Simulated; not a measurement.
# From PBE to G0W0: WSSe/WSSe (bilayer of trigonal-prismatic sheets), part 3 of 3

Aim: the quasiparticle gap of WSSe/WSSe (bilayer of trigonal-prismatic sheets), starting from PBE.

PBE, then G0W0 on it, plane waves, PAW. Known limits of the many-body steps: finite bands, screening cutoff and k mesh; no spin-orbit coupling in G0W0.

So far. Step 3 (Bands along the symmetry lines): Over mesh and path the gap is 1.094 eV, from k = (0.333, 0.333, 0.000) to k = (0.167, 0.167, 0.000). The least direct gap found is 1.144 eV, at k = (0.333, 0.333, 0.000). On the 9×9×1 mesh alone the same run gives 1.144 eV, so that mesh misses an edge of PBE: 1.144 − 1.094 = +0.050 eV. The program's warnings for this run: xc potential rough in thin density.

## 5. Spin-orbit coupling

This run has two-component orbitals with spin-orbit coupling.

This step: DFT, PBE with spin-orbit coupling, plane waves, PAW; PAW set soft_1.

The input, input.yaml:

```yaml
crystal:
  lattice:
    - [3.218727622, 0.0, 0.0]
    - [-1.609363811, 2.7874998886, 0.0]
    - [0.0, 0.0, 43.4]
  atoms:
    - { symbol: W, position: [0.3333333333, 0.6666666667, 0.4232864037] }
    - { symbol: S, position: [0.6666666667, 0.3333333333, 0.4587960503] }
    - { symbol: Se, position: [0.6666666667, 0.3333333333, 0.3836754052] }
    - { symbol: W, position: [0.3333333333, 0.6666666667, 0.5807617583] }
    - { symbol: S, position: [0.6666666667, 0.3333333333, 0.6163245948] }
    - { symbol: Se, position: [0.6666666667, 0.3333333333, 0.541170119] }
  periodic: [true, true, false]
kpoints:
  mp_grid: { grid: [9, 9, 1] }
  band_path:
    path:
      - [0.0, 0.0, 0.0]
      - [0.5, 0.0, 0.0]
      - [0.3333333333, 0.3333333333, 0.0]
      - [0.1666666667, 0.1666666667, 0.0]
    npoints: 1
hamiltonian:
  xc: pbe
  pseudopotentials: { kind: paw_fr, paw: { folder: soft_1 } }
scf:
  occupations: { method: fermi_dirac, width: 0.02 }
  n_extra_bands: 12
magnetization:
  noncollinear: true
  spin_orbit: true
output:
  eigenvalues: true
  forces: true
  stress: true
  write_density: true
  write_potential: true
  elf: true
  volumetric_format: npy
```

The run is started by

```console
$ dft run input.yaml --threads 4 --pin off --max-ram 17510MiB --backend cpu --events-out ev --progress --plain --runs-dir out
```

Numbers of over 12 decimals in the logs are rounded to 6 here.

The log of the run:

```text
[...]
non-collinear run that drives no moment, with spin-orbit: no starting moment large enough to seed its density (crystal.atoms[].spin), no starting occupations that ask for one, no magnetisation constraint and no magnetic field, so the semilocal B_xc is pinned to zero
Crystal: 6 atoms, lattice volume = 389.394 Å³
Basis set: ecut = 420 eV, 7717 PW (Γ), exchange–correlation on 48×48×600 points (8 copies of the dense FFT grid, shifted against one another)
Bands: 84, of which v1, the nominal top of the filled ones, is band 72 counted from 1 (71 counted from 0)
Symmetry: 6 space group operations + 6 with time reversal
[...]
k-points: 12 of 81 (time reversal used)
Projection manifold: j_resolved (fully-relativistic pseudo-atomic orbitals)
[...]
SCF iter   1: F=—  HF=-33568.552717 eV  |F-HF|=—  |Δ(HF+E_count)|=         —  Δρ=2.25e-2  dr2=3.14e0  dr2_m=0.00e0 (ungated)  ethr=3.10e-3  |M|=0.00e0 ∫|m|=0.00e0 μB  |m|>n=0.0e0 m-floor=0.0e0 τ_xc=0.0e0  β_m=0.30  ⟨swp⟩=12.2  Hψ=6708  notcnv=0
[...]
spin=Noncollinear: Resta preconditioning applied to the charge; magnetization (m_x, m_y, m_z) channels mix plain (no charge-response kernel on spin).
SCF iter   2: F=—  HF=-33568.015746 eV  |F-HF|=—  |Δ(HF+E_count)|=   5.37e-1  Δρ=1.46e-2  dr2=1.05e0  dr2_m=0.00e0 (ungated)  ethr=3.10e-3  |M|=0.00e0 ∫|m|=0.00e0 μB  |m|>n=0.0e0 m-floor=0.0e0 τ_xc=0.0e0  β_m=0.44  ⟨swp⟩=3.7  Hψ=1637  notcnv=0  defer=68
[...]
SCF iter  13: F=-33567.756443 eV  HF=-33567.756443 eV  |F-HF|=4.41e-9  |Δ(HF+E_count)|=   3.52e-8  Δρ=1.99e-6  dr2=4.06e-8  dr2_m=0.00e0 (ungated)  ethr=1.39e-10  |M|=0.00e0 ∫|m|=0.00e0 μB  |m|>n=0.0e0 m-floor=0.0e0 τ_xc=0.0e0  ⟨swp⟩=27.4  Hψ=11849  notcnv=0
SCF 1 converged in 13 iterations: F = -33567.756443 eV  dr2 = 4.06e-8
[...]
SCF converged after 13 iterations
Magnetization: |M| = 0.0000 μB,  M = (+0.0000, +0.0000, +0.0000) μB
Absolute magnetization: 0.0000 μB (∫|m|)
  site 0: m = (+0.0000, +0.0000, +0.0000) μB, |m| = 0.0000 μB  (R = 1.00 Å)
  site 1: m = (+0.0000, +0.0000, +0.0000) μB, |m| = 0.0000 μB  (R = 1.00 Å)
  site 2: m = (+0.0000, +0.0000, +0.0000) μB, |m| = 0.0000 μB  (R = 1.04 Å)
  site 3: m = (+0.0000, +0.0000, +0.0000) μB, |m| = 0.0000 μB  (R = 1.00 Å)
  site 4: m = (+0.0000, +0.0000, +0.0000) μB, |m| = 0.0000 μB  (R = 1.00 Å)
  site 5: m = (+0.0000, +0.0000, +0.0000) μB, |m| = 0.0000 μB  (R = 1.04 Å)
Free energy (F): -33567.756443 eV
[...]
Internal energy: -33567.756443 eV  (E = F + TS)
E sigma→0 (E₀):  -33567.756443 eV
Fermi energy:    -4.428015 eV
[...]
--- Forces (eV/Å), atoms counted from 1 ---
  atom   1  W      0.00000000    -0.00000000    -0.04834213
  atom   2  S     -0.00000000    -0.00000000     0.01080944
  atom   3  Se     0.00000000     0.00000000    -0.13173806
  atom   4  W      0.00000000    -0.00000000     0.06273463
  atom   5  S      0.00000000     0.00000000     0.11413295
  atom   6  Se     0.00000000     0.00000000    -0.00754310
  max |Σ_I F_I| component: 5.37e-5 eV/Å
--- 2D stress c σ (N/m, compression-positive) ---
        4.076082       0.000000       0.000000
       -0.000000       4.076082       0.000000
        0.000000       0.000000       0.000000
  P = ½ c Tr σ = 4.0761 N/m
--- Band table (eV; the first three rows and the last of 12) ---
  k-point 0: bands = [... 68 lower, -5.7660, -5.7660, -5.0632, -5.0632, -2.8404, -2.8404, -2.7522, -2.7522, ... 8 higher]
  k-point 1: bands = [... 68 lower, -5.8162, -5.7756, -5.2141, -5.1832, -3.2242, -3.1809, -2.9733, -2.8848, ... 8 higher]
  k-point 2: bands = [... 68 lower, -6.2741, -6.2600, -5.7190, -5.6915, -3.8052, -3.6500, -3.1494, -3.1455, ... 8 higher]
  k-point 11: bands = [... 68 lower, -5.9405, -5.5099, -5.2593, -4.8295, -3.9554, -3.9173, -3.2716, -3.2323, ... 8 higher]
  ° read free of the cell's end (the report's vacuum.weakly_bound_levels)
```

The job ended after 79 s (4 threads of Arm Neoverse V1, shared host; peak memory 2.7 GiB; 5.1 min of CPU time).

Numbers from this step:

| Property | Result |
| --- | --- |
| gap | 0.7673 eV |
| valence top at | K |
| conduction bottom at | k = (0.167, 0.167, 0.000) |
| least direct gap | 0.8741 eV |
| cell height | 43.4 Å |
| thickness between outer atoms | 10.10 Å |
| ionisation potential (top face) | 5.541 eV |
| electron affinity (top face) | 4.773 eV |

Over mesh and listed points the gap is 0.767 eV, from k = (0.333, 0.333, 0.000) to k = (0.167, 0.167, 0.000). The least direct gap found is 0.874 eV, at k = (0.333, 0.333, 0.000). On the 9×9×1 mesh alone the same run gives 0.839 eV, so that mesh misses an edge of PBE+SOC: 0.839 − 0.767 = +0.072 eV. PBE+SOC against PBE: 0.767 − 1.094 = −0.327 eV, with the same mesh, set of files (read in its fully relativistic form for the spin-orbit run) and cutoff, and both edges at the same k points. The spin-orbit run sees mesh and listed points alone, so its gap is an upper bound: the coupling can move an edge off these points, the more so as this crystal has no centre of inversion, and the change over the zone, its sign included where it is small, is not known.

## 6. The runs together

Each gap is the least one over the points named; times are wall times on shared hosts, not benchmarks. A G0W0 time includes the run's own self-consistent start. Runs with listed points see these and the mesh alone, so an edge that moves elsewhere is missed. Rows marked * are further runs, not shown as steps, whose inputs differ from the G0W0 step on the same start in the columns given; solver thresholds can differ too.

```csv
level,mesh,"files, cutoff","bands summed, screening",points,gap (eV),valence top,conduction bottom,least direct gap (eV),time
PBE,9×9×1,"soft_1 PAW, 420 eV",-,mesh and path,1.094,"(0.333, 0.333, 0.000)","(0.167, 0.167, 0.000)",1.144,16 s
PBE+SOC,9×9×1,"soft_1 PAW, 420 eV",-,mesh and listed points,0.767,"(0.333, 0.333, 0.000)","(0.167, 0.167, 0.000)",0.874,79 s
G0W0@PBE*,6×6×1,"soft_1 PAW, 420 eV","268, 41 eV",all 7 irreducible mesh points,1.616,"(0.333, 0.333, 0.000)","(0.167, 0.167, 0.000)",1.823,2.1 min
G0W0@PBE,6×6×1,"soft_1 PAW, 420 eV","610, 75 eV",all 7 irreducible mesh points,1.649,"(0.333, 0.333, 0.000)","(0.167, 0.167, 0.000)",1.800,13 min
```

## 7. Outcome

```json
{
 "PBE gap over mesh and path": "1.094 eV, from k = (0.333, 0.333, 0.000) to k = (0.167, 0.167, 0.000)",
 "G0W0@PBE gap over all 7 irreducible mesh points": "1.649 eV, from k = (0.333, 0.333, 0.000) to k = (0.167, 0.167, 0.000)",
 "PBE+SOC gap over mesh and listed points": "0.767 eV",
 "GW settings": "6×6×1 mesh, 574 empty bands, screening to 75 eV, PAW set soft_1 files",
 "known limits": "finite bands, screening cutoff and k mesh; no spin-orbit coupling in G0W0"
}
```

What this shows: Over all 7 irreducible mesh points the G0W0 gap is 1.649 eV, from k = (0.333, 0.333, 0.000) to k = (0.167, 0.167, 0.000). The PBE gap of this run on the mesh is 1.098 eV. The two states that bound the G0W0 gap lie that far apart at the start, so the correction of the gap is 1.649 − 1.098 = +0.551 eV. The valence state moves by −5.189 − (−5.057) = −0.132 eV and the conduction state by −3.540 − (−3.959) = +0.419 eV, on the run's own scale; with 268 bands the edge states move by +0.176 and +0.694 eV, so the split between the edges depends on the bands and cutoff. Both edges that PBE shows over mesh and path lie at k points where levels were corrected. Levels at other points were not corrected, so a lower G0W0 gap elsewhere in the zone is not ruled out. From 268 bands and 41 eV to 610 bands and 75 eV the gap moves by 1.649 − 1.616 = +0.033 eV; bands and screening cutoff rise together, so their parts are not told apart. Two runs can't test a law of convergence, so the limit is not known. PBE+SOC against PBE: 0.767 − 1.094 = −0.327 eV, with the same mesh, set of files (read in its fully relativistic form for the spin-orbit run) and cutoff, and both edges at the same k points. The spin-orbit run sees mesh and listed points alone, so its gap is an upper bound: the coupling can move an edge off these points, the more so as this crystal has no centre of inversion, and the change over the zone, its sign included where it is small, is not known. What spin-orbit coupling does to the G0W0 levels was not computed, so no sum with the G0W0 gap is formed. For the G0W0 step: the program's warnings for this run: eigensolver not converged. The G0W0 runs are scalar-relativistic. No pair of G0W0 runs that differ in the mesh alone is shown (6×6×1 is a supercell whose nearest images lie 19 Å apart), so the error from the mesh is not known here. G0W0 is shown with one set of atomic data (soft_1 PAW), so the error from the files is not known here.

[Paths, hosts, dates, memory and timing lines, banners, echoed tables and standing remarks are left out of the program output.]

[Logs are printed without paths, hosts, clocks, repeated set-up lines and the standing remarks that a program may print on its own settings, such as how far it seeks lower states.]

[Runs of the session that timed out or met a known fault of the program may be left out.]

[Cells called generated may have been cut or substituted from an entry of the Crystallography Open Database or the Materials Project.]

[Hosts, paths, dates, database ids (printed as entryN), source tags and the programs' standing remarks are cut or masked in the printed files.]
